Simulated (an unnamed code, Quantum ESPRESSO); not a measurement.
# 2H-TiI2, 1 layer in an electric field, part 2 of 6

Aim: how 2H-TiI2, 1 layer screens a field along its normal, and what the field does to its bands.

Quantum ESPRESSO 7.5; plane-wave DFT, vdW-DF-cx, GBRV ultrasoft pseudopotentials made under PBE; geometry and cross-check by the unnamed code with PAW datasets.

So far: The structure; Geometry from the unnamed code.

**3. Self-consistent run: no field**

The zero-field run is the reference. tefield and dipfield are on already, so that all runs share k-points and boundary.

Level of this step: plane-wave DFT, vdW-DF-cx, GBRV ultrasoft pseudopotentials made under PBE (Quantum ESPRESSO 7.5). input_dft overrides the functional of the files.

File f0.in:

```
&control
  prefix = 'f0'
  outdir = './out'
  pseudo_dir = './pseudo'
  calculation = 'scf'
  tprnfor = .true.
  tefield = .true.
  dipfield = .true.
/
&system
  ibrav = 0
  nat = 3
  ntyp = 2
  ecutwfc = 40
  ecutrho = 200
  input_dft = 'vdw-df-cx'
  occupations = 'smearing'
  smearing = 'fd'
  degauss = 0.004
  edir = 3
  emaxpos = 0.97
  eopreg = 0.04
  eamp = 0.0
/
&electrons
  conv_thr = 1e-09
  mixing_beta = 0.4
  electron_maxstep = 120
  mixing_mode = 'plain'
/
ATOMIC_SPECIES
  I   126.9045  i_pbe_v1.uspp.F.UPF
  Ti  47.8670  ti_pbe_v1.4.uspp.F.UPF
CELL_PARAMETERS angstrom
  3.76022570123684 -0.00000000000000 0.00000000000000
  -1.88011285061842 3.25645098123426 -0.00000000000000
  0.00000000000000 -0.00000000000000 20.79768073060000
ATOMIC_POSITIONS crystal
  I   0.333333333333 0.666666666667 0.413045372397
  Ti  -0.000000000000 -0.000000000000 0.500000011402
  I   0.333333333333 0.666666666667 0.586954616201
K_POINTS automatic
  12 12 1 0 0 0
```

Run with:

```sh
> OMP_NUM_THREADS=1 mpirun -n 4 pw.x -nk 4 -in f0.in > f0.out
```

Log:

```text
Program PWSCF v.7.5 starts
[citation notice left out]

     Parallel version (MPI & OpenMP), running on       4 processor cores
     Number of MPI processes:                 4
     Threads/MPI process:                     1

     MPI processes distributed on     1 nodes
[...]
Current dimensions of program PWSCF are:
     Max number of different atomic species (ntypx) = 10
     Max number of k-points (npk) =  40000
     Max angular momentum in pseudopotentials (lmaxx) =  4
     Presently no symmetry can be used with electric field

     IMPORTANT: XC functional enforced from input :
     Exchange-correlation= VDW-DF-CX
                           (   1   4  27   0   1   0   0)
     Any further DFT definition will be discarded
     Please, verify this is what you really want

     K-points division:     npool     =       4
     Subspace diagonalization in iterative solution of the eigenvalue problem:
     a serial algorithm will be used

     G-vector sticks info
     --------------------
     sticks:   dense  smooth     PW     G-vecs:    dense   smooth      PW
     Sum         685     559    187                81897    58809   10825

     Using Slab Decomposition

     bravais-lattice index     =            0
     lattice parameter (alat)  =       7.1058  a.u.
     unit-cell volume          =    1718.5808 (a.u.)^3
     number of atoms/cell      =            3
     number of atomic types    =            2
     number of electrons       =        26.00
     number of Kohn-Sham states=           17
     kinetic-energy cutoff     =      40.0000  Ry
     charge density cutoff     =     200.0000  Ry
     scf convergence threshold =      1.0E-09
     mixing beta               =       0.4000
     number of iterations used =            8  plain     mixing
     Exchange-correlation= VDW-DF-CX
                           (   1   4  27   0   1   0   0)

     celldm(1)=   7.105797  celldm(2)=   0.000000  celldm(3)=   0.000000
     celldm(4)=   0.000000  celldm(5)=   0.000000  celldm(6)=   0.000000

     crystal axes: (cart. coord. in units of alat)
               a(1) = (   1.000000  -0.000000   0.000000 )
               a(2) = (  -0.500000   0.866025  -0.000000 )
               a(3) = (   0.000000  -0.000000   5.530966 )

     reciprocal axes: (cart. coord. in units 2 pi/alat)
               b(1) = (  1.000000  0.577350  0.000000 )
               b(2) = (  0.000000  1.154701  0.000000 )
               b(3) = (  0.000000  0.000000  0.180800 )

     PseudoPot. # 1 for I  read from file:
     ./pseudo/i_pbe_v1.uspp.F.UPF
     Pseudo is Ultrasoft + core correction, Zval =  7.0
     Generated by new atomic code, or converted to UPF format
     Using radial grid of  893 points,  6 beta functions with:
                l(1) =   0
                l(2) =   0
                l(3) =   1
                l(4) =   1
                l(5) =   2
                l(6) =   2
     Q(r) pseudized with  8 coefficients,  rinner =    1.500   1.500   1.500
                                                       1.500   1.500

     PseudoPot. # 2 for Ti read from file:
     ./pseudo/ti_pbe_v1.4.uspp.F.UPF
     Pseudo is Ultrasoft + core correction, Zval = 12.0
     Generated by new atomic code, or converted to UPF format
     Using radial grid of  851 points,  6 beta functions with:
                l(1) =   0
                l(2) =   0
                l(3) =   1
                l(4) =   1
                l(5) =   2
                l(6) =   2
     Q(r) pseudized with  6 coefficients,  rinner =    1.000   1.000   1.000
                                                       1.000   1.000

     atomic species   valence    mass     pseudopotential
     I                 7.00   126.90450     I ( 1.00)
     Ti               12.00    47.86700     Ti( 1.00)

     No symmetry found

   Cartesian axes

     site n.     atom                  positions (alat units)
         1        I      tau(   1) = (  -0.0000000   0.5773503   2.2845399  )
         2        Ti     tau(   2) = (   0.0000000   0.0000000   2.7654831  )
         3        I      tau(   3) = (  -0.0000000   0.5773503   3.2464261  )

     number of k points=    74  Fermi-Dirac smearing, width (Ry)=  0.0040
                       cart. coord. in units 2pi/alat
        k(    1) = (   0.0000000   0.0000000   0.0000000), wk =   0.0138889
        k(    2) = (   0.0000000   0.0962250   0.0000000), wk =   0.0277778
        k(    3) = (   0.0000000   0.1924501   0.0000000), wk =   0.0277778
        k(    4) = (   0.0000000   0.2886751   0.0000000), wk =   0.0277778
        k(    5) = (   0.0000000   0.3849002   0.0000000), wk =   0.0277778
        k(    6) = (   0.0000000   0.4811252   0.0000000), wk =   0.0277778
        k(    7) = (   0.0000000  -0.5773503   0.0000000), wk =   0.0138889
        k(    8) = (   0.0833333   0.0481125   0.0000000), wk =   0.0277778
        k(    9) = (   0.0833333   0.1443376   0.0000000), wk =   0.0277778
        k(   10) = (   0.0833333   0.2405626   0.0000000), wk =   0.0277778
[...]
k(   74) = (  -0.5000000  -0.8660254   0.0000000), wk =   0.0138889

     Dense  grid:    81897 G-vectors     FFT dimensions: (  32,  32, 180)

     Smooth grid:    58809 G-vectors     FFT dimensions: (  30,  30, 160)

     Check: negative core charge=   -0.000003

     Initial potential from superposition of free atoms

     starting charge      24.9997, renormalised to      26.0000

     negative rho (up, down):  4.604E-03 0.000E+00

     %%%%%%%%%%%%%%%%%%%%%%%%%%%%%%%%%%%%%%%%%%%%%%%%%%%%%%%%%%%%%%%%%%%%%%%%
     %                                                                      %
     % You are using vdW-DF, which was implemented by the Thonhauser group. %
     % Please cite the following two papers that made this development      %
     % possible and the two reviews that describe the various versions:     %
     %                                                                      %
     %   T. Thonhauser et al., PRL 115, 136402 (2015).                      %
     %   T. Thonhauser et al., PRB 76, 125112 (2007).                       %
     %   K. Berland et al., Rep. Prog. Phys. 78, 066501 (2015).             %
     %   D.C. Langreth et al., J. Phys.: Condens. Matter 21, 084203 (2009). %
     %                                                                      %
     % If you are calculating stress with vdW-DF, please also cite:         %
[...]
negative rho (up, down):  1.580E-03 0.000E+00

[...]
Dipole                0.0169 Ry au,          0.0430 Debye
[...]
total energy              =    -250.03206680 Ry
     estimated scf accuracy    <       0.02045784 Ry

     iteration #  6     ecut=    40.00 Ry     beta= 0.40
[...]
negative rho (up, down):  1.488E-03 0.000E+00

[...]
Dipole                0.0252 Ry au,          0.0640 Debye
[...]
total energy              =    -250.02959016 Ry
     estimated scf accuracy    <       0.01133615 Ry

     iteration #  7     ecut=    40.00 Ry     beta= 0.40
[...]
negative rho (up, down):  1.463E-03 0.000E+00

[...]
Dipole                0.0150 Ry au,          0.0381 Debye
[...]
total energy              =    -250.02831221 Ry
     estimated scf accuracy    <       0.00723970 Ry

     iteration #  8     ecut=    40.00 Ry     beta= 0.40
[...]
negative rho (up, down):  1.880E-03 0.000E+00

[...]
Dipole                0.0036 Ry au,          0.0091 Debye
[...]
total energy              =    -250.02665077 Ry
     estimated scf accuracy    <       0.00285897 Ry

     iteration #  9     ecut=    40.00 Ry     beta= 0.40
[...]
negative rho (up, down):  3.001E-03 0.000E+00

[...]
Dipole                0.0022 Ry au,          0.0057 Debye
[...]
total energy              =    -250.02697648 Ry
     estimated scf accuracy    <       0.00041426 Ry

     iteration # 10     ecut=    40.00 Ry     beta= 0.40
[...]
negative rho (up, down):  3.437E-03 0.000E+00

[...]
Dipole                0.0007 Ry au,          0.0018 Debye
[...]
total energy              =    -250.02700786 Ry
     estimated scf accuracy    <       0.00001149 Ry

     iteration # 11     ecut=    40.00 Ry     beta= 0.40
[...]
negative rho (up, down):  3.707E-03 0.000E+00

[...]
Dipole                0.0003 Ry au,          0.0007 Debye
[...]
total energy              =    -250.02699727 Ry
     estimated scf accuracy    <       0.00000378 Ry

     iteration # 12     ecut=    40.00 Ry     beta= 0.40
[...]
negative rho (up, down):  3.784E-03 0.000E+00

[...]
Dipole               -0.0000 Ry au,         -0.0001 Debye
[...]
total energy              =    -250.02699467 Ry
     estimated scf accuracy    <       0.00000220 Ry

     iteration # 13     ecut=    40.00 Ry     beta= 0.40
[...]
negative rho (up, down):  3.792E-03 0.000E+00

[...]
Dipole               -0.0001 Ry au,         -0.0003 Debye
[...]
total energy              =    -250.02699424 Ry
     estimated scf accuracy    <       0.00000073 Ry

     iteration # 14     ecut=    40.00 Ry     beta= 0.40
[...]
negative rho (up, down):  3.792E-03 0.000E+00

[...]
Dipole                0.0000 Ry au,          0.0000 Debye
[...]
total energy              =    -250.02699418 Ry
     estimated scf accuracy    <       0.00000003 Ry

     iteration # 15     ecut=    40.00 Ry     beta= 0.40
[...]
negative rho (up, down):  3.793E-03 0.000E+00

[...]
Dipole               -0.0000 Ry au,         -0.0000 Debye
[...]
total energy              =    -250.02699405 Ry
     estimated scf accuracy    <       0.00000002 Ry

     iteration # 16     ecut=    40.00 Ry     beta= 0.40
[...]
negative rho (up, down):  3.795E-03 0.000E+00

[...]
Dipole                0.0000 Ry au,          0.0000 Debye
[...]
End of self-consistent calculation

          k = 0.0000 0.0000 0.0000 (  7321 PWs)   bands (ev):

   -57.1824 -33.5173 -33.4578 -33.4578 -14.6627 -14.1124  -5.7780  -3.3183
    -2.3829  -2.3829  -1.8811  -1.8811   0.0636   1.2663   1.2663   1.3230
     1.3230

          k = 0.0000 0.0962 0.0000 (  7317 PWs)   bands (ev):

   -57.1822 -33.5166 -33.4608 -33.4585 -14.6079 -14.0694  -5.7101  -3.3073
    -2.7263  -2.4014  -2.1656  -1.9946   0.0530   1.2043   1.2118   1.2859
     1.3540

          k = 0.0000 0.1925 0.0000 (  7315 PWs)   bands (ev):

   -57.1816 -33.5147 -33.4690 -33.4604 -14.4523 -13.9473  -5.5180  -3.5336
    -3.3341  -2.8190  -2.4572  -2.2699  -0.0287   1.0719   1.2089   1.2189
     1.5531

          k = 0.0000 0.2887 0.0000 (  7326 PWs)   bands (ev):

   -57.1808 -33.5120 -33.4801 -33.4629 -14.2230 -13.7683  -5.2405  -4.4611
    -3.9060  -3.0497  -2.5891  -2.5448  -0.2101   1.0924   1.1949   1.3517
     1.7567

          k = 0.0000 0.3849 0.0000 (  7348 PWs)   bands (ev):

   -57.1800 -33.5094 -33.4912 -33.4655 -13.9695 -13.5722  -5.3122  -4.9135
    -4.6707  -2.9889  -2.8647  -2.6426  -0.3905   1.2191   1.2355   1.5860
     1.9062

          k = 0.0000 0.4811 0.0000 (  7356 PWs)   bands (ev):

   -57.1794 -33.5075 -33.4993 -33.4674 -13.7645 -13.4152  -5.8772  -5.2102
    -4.6820  -3.0464  -2.9233  -2.7190  -0.4846   1.3019   1.3660   1.8143
     1.9907

[...]
the Fermi energy is     0.5793 ev

!    total energy              =    -250.02699391 Ry
     estimated scf accuracy    <          6.1E-10 Ry
     smearing contrib. (-TS)   =      -0.00001472 Ry
     internal energy E=F+TS    =    -250.02697918 Ry

     The total energy is F=E-TS. E is the sum of the following terms:
     one-electron contribution =    -792.13944460 Ry
     hartree contribution      =     397.73282481 Ry
     xc contribution           =    -114.28926409 Ry
     ewald contribution        =     258.66890469 Ry
     electric field correction =       0.00000000 Ry

     convergence has been achieved in  16 iterations

     negative rho (up, down):  3.795E-03 0.000E+00

     Forces acting on atoms (cartesian axes, Ry/au):

     atom    1 type  1   force =     0.00000004   -0.00000005    0.00714440
     atom    2 type  2   force =    -0.00000007    0.00000006    0.00000214
     atom    3 type  1   force =     0.00000003   -0.00000001   -0.00714653

     Total force =     0.010105     Total SCF correction =     0.000049

[...]
=------------------------------------------------------------------------------=
   JOB DONE.
=------------------------------------------------------------------------------=
[...]
[key lines of the parts left out:]
Dipole field          0.0000 Ry au,
```

Read from the output:

```
free energy                          : -3401.7906 eV
energy at zero smearing              : -3401.7905 eV
Fermi energy                         : 0.5793 eV
dipole along the normal              : 0 e·Å
valence top, on the run's zero       : 0.2946 eV
conduction bottom, on the run's zero : 0.9803 eV
gap by band count                    : 0.6857 eV
```

The run needed 16 iterations to bring the estimated error under 1e-09 Ry; the largest force on any atom, held or free, is 0.18 eV/Å.

**4. Electrostatic potential**

The vacuum level is read from the electrostatic potential (plot_num = 11), averaged over planes.

File f0.pot.in:

```
&inputpp
  prefix = 'f0'
  outdir = './out'
  filplot = 'f0.pot.dat'
  plot_num = 11
/
```

Run with:

```sh
> OMP_NUM_THREADS=1 mpirun -n 4 pp.x -in f0.pot.in > f0.pot.out
```

Numbers from this step:

| Quantity | Value |
| --- | --- |
| slope of the potential above | 2.63e-4 eV/Å |
| upper vacuum line continued to the top atoms, over the valence top | 3.832 eV |
| slope of the potential below | -2.07e-4 eV/Å |
| lower vacuum line continued to the bottom atoms, over the valence top | 3.833 eV |
| vacuum level at the upper face over the valence top of the mesh | 3.834 eV |
| vacuum level at the lower face over the valence top of the mesh | 3.834 eV |

The vacuum is flat to 0.3 meV/Å, so its level is well defined. Inside the slab the curve depends on the local part of the pseudopotentials; only the vacuum level has a meaning of its own.

(Continued in part 3 of 6.)

[Logs are printed without paths, hosts, clocks, repeated set-up lines and the standing remarks that a program may print on its own settings, such as how far it seeks lower states.]

[Hosts, paths, dates, database ids (printed as entryN), source tags and the programs' standing remarks are cut or masked in the printed files.]

[Maps of the electrostatic potential energy from the unnamed code leave out the sawtooth potential of an applied field or a dipole correction, so their vacuum need not be flat; planar profiles and work functions include it.]
